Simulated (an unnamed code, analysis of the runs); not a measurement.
# From contact to tunnelling in a linear Se chain, part 5 of 5

Aim: how does the conductance of a linear Se chain fall as one bond is opened?

unnamed code; DFT PBEsol, plane waves, PAW; relaxation of a chain's period (the session's first sound run).

So far, conductance of the junction (G₀): step 4 (the open system, stretch of the bond -0.2 Å) 2.93; step 9 (stretch of the bond 1.8 Å) 0.157; step 11 (stretch of the bond 2.5 Å) 0.0237; step 12 (stretch of the bond 3.3 Å) 0.00276; step 13 (stretch of the bond 4.2 Å) 2.5e-4.

## (15) The trend (continued)

The conductance of the junction by stretch of one bond:

```
stretch of one bond (Å)  conductance of the junction (G₀)
                  1.800                             0.157
                  2.500                            0.0237
                  3.300                           0.00276
                  4.200                            2.5e-4
```

Least-squares line through the logarithm of the conductance of the junction (ln values against stretch of one bond). The fit:

```
slope  intercept  r.m.s. residual  points
-2.68      2.963          0.01077       4
```

By hand, from the two widest gaps: β = ln(0.00276 / 2.5e-4) / 0.9 Å = 2.65 per Å. With G ∝ exp(−2κd), κ = 1.326 Å⁻¹, and a flat barrier of ħ²κ²/2m = 3.81 eV·Å² × κ² = 6.70 eV would give it.

## (16) A repeat with changed settings: hamiltonian.xc = "rpbe"

This step: DFT RPBE, plane waves, PAW; transmission of a junction in a chain; changed: hamiltonian.xc = "rpbe" (unnamed code).

The atoms of the transmission run (1.2 Å) are kept and the input is varied, to see whether the result depends on it.

Input file input.yaml:

```yaml
crystal:
  lattice:
    - [7.5, 0.0, 0.0]
    - [0.0, 7.5, 0.0]
    - [0.0, 0.0, 31.737310156]
  atoms:
    - { symbol: Se, position: [0.5, 0.5, 0.0] }
    - { symbol: Se, position: [0.5, 0.5, 0.074014586] }
    - { symbol: Se, position: [0.5, 0.5, 0.148029171] }
    - { symbol: Se, position: [0.5, 0.5, 0.222043757] }
    - { symbol: Se, position: [0.5, 0.5, 0.296058342] }
    - { symbol: Se, position: [0.5, 0.5, 0.370072928] }
    - { symbol: Se, position: [0.5, 0.5, 0.481897901] }
    - { symbol: Se, position: [0.5, 0.5, 0.555912487] }
    - { symbol: Se, position: [0.5, 0.5, 0.629927072] }
    - { symbol: Se, position: [0.5, 0.5, 0.703941658] }
    - { symbol: Se, position: [0.5, 0.5, 0.777956243] }
    - { symbol: Se, position: [0.5, 0.5, 0.851970829] }
    - { symbol: Se, position: [0.5, 0.5, 0.925985414] }
kpoints:
  mp_grid: { grid: [1, 1, 4] }
scf:
  occupations: { method: fermi_dirac, width: 0.05 }
hamiltonian:
  xc: rpbe
output:
  transmission:
    e_range: [-2, 2]
    de: 0.035
    kmesh: [1, 1]
    reduced_basis: true
    leads: [[12, 0]]
  dos: { projected: true, e_range: [-4, 3] }
  write_potential: true
  write_density: true
  volumetric_format: npy
```

Run with:

```bash
> dft run input.yaml --threads 4 --pin off --max-ram 8192MiB --backend cpu --events-out ev --progress --plain --runs-dir out
```

Numbers of over 12 decimals in the logs are rounded to 6 here.

Log:

```text
[...]
Crystal: 13 atoms, lattice volume = 1785.224 Å³
Basis set: ecut = 420 eV, 34875 PW (Γ)
Bands: 125, of which v1, the nominal top of the filled ones, is band 104 counted from 1 (103 counted from 0)
Symmetry: 16 space group operations
[...]
k-points: 3 of 4
[...]
SCF iter   1: F=—  HF=-71170.237566 eV  |F-HF|=—  |Δ(HF+E_count)|=         —  Δρ=4.27e-3  dr2=3.27e0  ethr=1.77e-3  ⟨swp⟩=6.0  Hψ=1286  notcnv=0  defer=3
[...]
SCF iter   9: F=-71170.103615 eV  HF=-71170.103615 eV  |F-HF|=4.78e-8  |Δ(HF+E_count)|=   3.61e-7  Δρ=1.25e-6  dr2=8.47e-8  ethr=4.81e-11  ⟨swp⟩=12.0  Hψ=1314  notcnv=0
SCF 1 converged in 9 iterations: F = -71170.103615 eV  dr2 = 8.47e-8
[...]
transmission: 40 of 240 steps passed
transmission: 80 of 240 steps passed
[...]
transmission: 240 of 240 steps passed
[...]
SCF converged after 9 iterations
Free energy (F): -71170.103615 eV
[...]
Internal energy: -71170.018068 eV  (E = F + TS)
E sigma→0 (E₀):  -71170.060841 eV
Entropy (-TS):   -0.085547 eV (-6.581 meV/atom)
Fermi energy:    -2.984075 eV
[...]
--- Band table (eV) ---
  k-point 0: bands = [... 100 lower, -3.6379, -3.6379, -3.0518, -3.0518, -2.7884, -2.7884, -2.5574, -2.3184, ... 17 higher]
  k-point 1: bands = [... 100 lower, -3.5917, -3.5917, -3.1160, -3.1160, -2.7860, -2.7275, -2.7275, -2.3510, ... 17 higher]
  k-point 2: bands = [... 100 lower, -3.5429, -3.5429, -3.1750, -3.1750, -3.0077, -2.6722, -2.6722, -2.3873, ... 17 higher]
--- Transmission ---
  basis      : 497 plane waves across, 40 finite elements along
  points     : 1, standing for a mesh of 1 x 1
[...]
filled         : 80.0 meV over the level at which it is neutral
    channels       : 3.000000e0 a spin
[...]
junction   : crystal 0 to crystal 0, -1.87 to 27.52 Å
    transmission   : 6.944120e-1 a spin
[...]
conductance    : 9.5876e13 S/m² at 300 K (9.5925e13 on every other energy)
[...]
resistance     : 8.0102e-3 Ω µm² beyond half of each lead's own
```

Wall time 39 s (4 threads of Arm Neoverse V2, shared host); peak memory 3.2 GiB.

Numbers from this step:

```yaml
energy_at_zero_smearing: -71170.0608 eV
transmission_at_the_energy_nearest_the_fermi_level_one_spin: 0.6944
step_of_the_lead_s_hamiltonian: 80.4 meV
conductance_of_the_junction: 0.6960 G₀
```

The transmission, one spin by energy, zero at the Fermi level:

| energy (eV) | transmission, one spin |
| --- | --- |
| -2.000 | 0.202 |
| -1.790 | 0.227 |
| -1.615 | 0.246 |
| -1.405 | 0.267 |
| -1.195 | 0.294 |
| -0.985 | 0.330 |
| -0.810 | 0.365 |
| -0.600 | 0.410 |
| -0.390 | 0.467 |
| -0.215 | 0.547 |
| -0.005 | 0.694 |
| 0.170 | 0.764 |
| 0.205 | 0.756 |
| 0.415 | 0.568 |
| 0.590 | 0.423 |
| 0.800 | 0.400 |
| 0.870 | 0.585 |
| 1.010 | 0.263 |
| 1.185 | 0.268 |
| 1.395 | 0.275 |
| 1.605 | 0.283 |
| 1.815 | 0.292 |

It took 39 s against 38 s for the run it varies, and the conductance is 0.696 G₀ against 0.718 G₀.

The two runs compared:

```
                                                    quantity  this run  the run it varies  difference
transmission at the energy nearest the Fermi level, one spin   0.69441            0.71602     -0.0216
                            conductance of the junction (G₀)   0.69605            0.71774     -0.0217
```

## (17) What came out

- conductance, bond stretched by -0.2 Å: 2.93 G₀
- conductance, bond stretched by 0.3 Å: 2.80 G₀
- conductance, bond stretched by 0.7 Å: 1.91 G₀
- conductance, bond stretched by 1.2 Å: 0.718 G₀
- conductance, bond stretched by 1.8 Å: 0.157 G₀
- conductance, bond stretched by 2.5 Å: 0.0237 G₀
- conductance, bond stretched by 3.3 Å: 0.00276 G₀
- conductance, bond stretched by 4.2 Å: 2.5e-4 G₀
- mean slope of −ln G over the 4 widest gaps: 2.68 per Å, one decade in 0.86 Å

The conductance falls from 2.93 G₀ to 2.5e-4 G₀ as the bond goes from -0.2 to 4.2 Å of stretch. If the last points tunnel through a flat barrier, the slope of 2.68 per Å, fitted over the 4 widest gaps, answers to an apparent barrier of 6.8 eV; this is no work function, since the chain's confinement and orbital character enter. The other bonds were kept at the relaxed length, so the jump to contact of a real chain is absent. Transport is coherent and elastic here: the atoms are frozen, so scattering by vibrations plays no part. In 8 runs the program finds the step of the lead's Hamiltonian too large, so longer leads may change the transmission. One term of the program's error estimate for a conductance, of a junction or of the perfect wire, reaches 24 % in this session. The lead's cell of one atom keeps the chain straight and evenly spaced; a zigzag or dimerised form may lie lower.

[Logs are printed without paths, hosts, clocks, repeated set-up lines and the standing remarks that a program may print on its own settings, such as how far it seeks lower states.]

[Hosts, paths, dates, database ids (printed as entryN), source tags and the programs' standing remarks are cut or masked in the printed files.]
